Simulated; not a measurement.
The electronic bands computed for InAs wire along [110], 16 atoms a period, H-terminated.

Method: DFT PBE, plane waves, PAW; bands of a perfect wire; PAW set soft_1. Run with cutoff 420 eV, 1×1×18 k-mesh, Fermi-Dirac occupations, smearing width 0.05 eV, PAW set soft 1. The program's warnings: k point list ram cut and xc potential rough in thin density.

The electronic bands at the labelled points (eV, zero at the Fermi level; v1 is the highest filled band, c1 the lowest empty one):

| point | v4 | v3 | v2 | v1 | c1 | c2 | c3 | c4 |
| --- | --- | --- | --- | --- | --- | --- | --- | --- |
| Γ | -1.61 | -1.41 | -1.32 | -0.21 | 0.21 | 0.54 | 0.69 | 0.92 |
| halfway | -1.82 | -1.77 | -1.76 | -1.40 | 1.31 | 1.64 | 1.78 | 1.99 |
| Z | -2.28 | -2.14 | -2.05 | -1.79 | 1.27 | 1.27 | 1.79 | 1.81 |

**Question.** Read off the main features.

The 236 valence electrons fill 118 bands exactly, which allows a gap. The path shows a direct gap of 0.42 eV (valence top at Γ, conduction bottom at Γ).

Run time: 6.2 min on 8 threads of Arm Neoverse V1, shared host (SCF, bands and DOS, PBE, In2As2H3, 28 atoms, k-mesh 1×1×18, cutoff 420 eV).

[Hosts, paths, dates, database ids (printed as entryN), source tags and the programs' standing remarks are cut or masked in the printed files.]
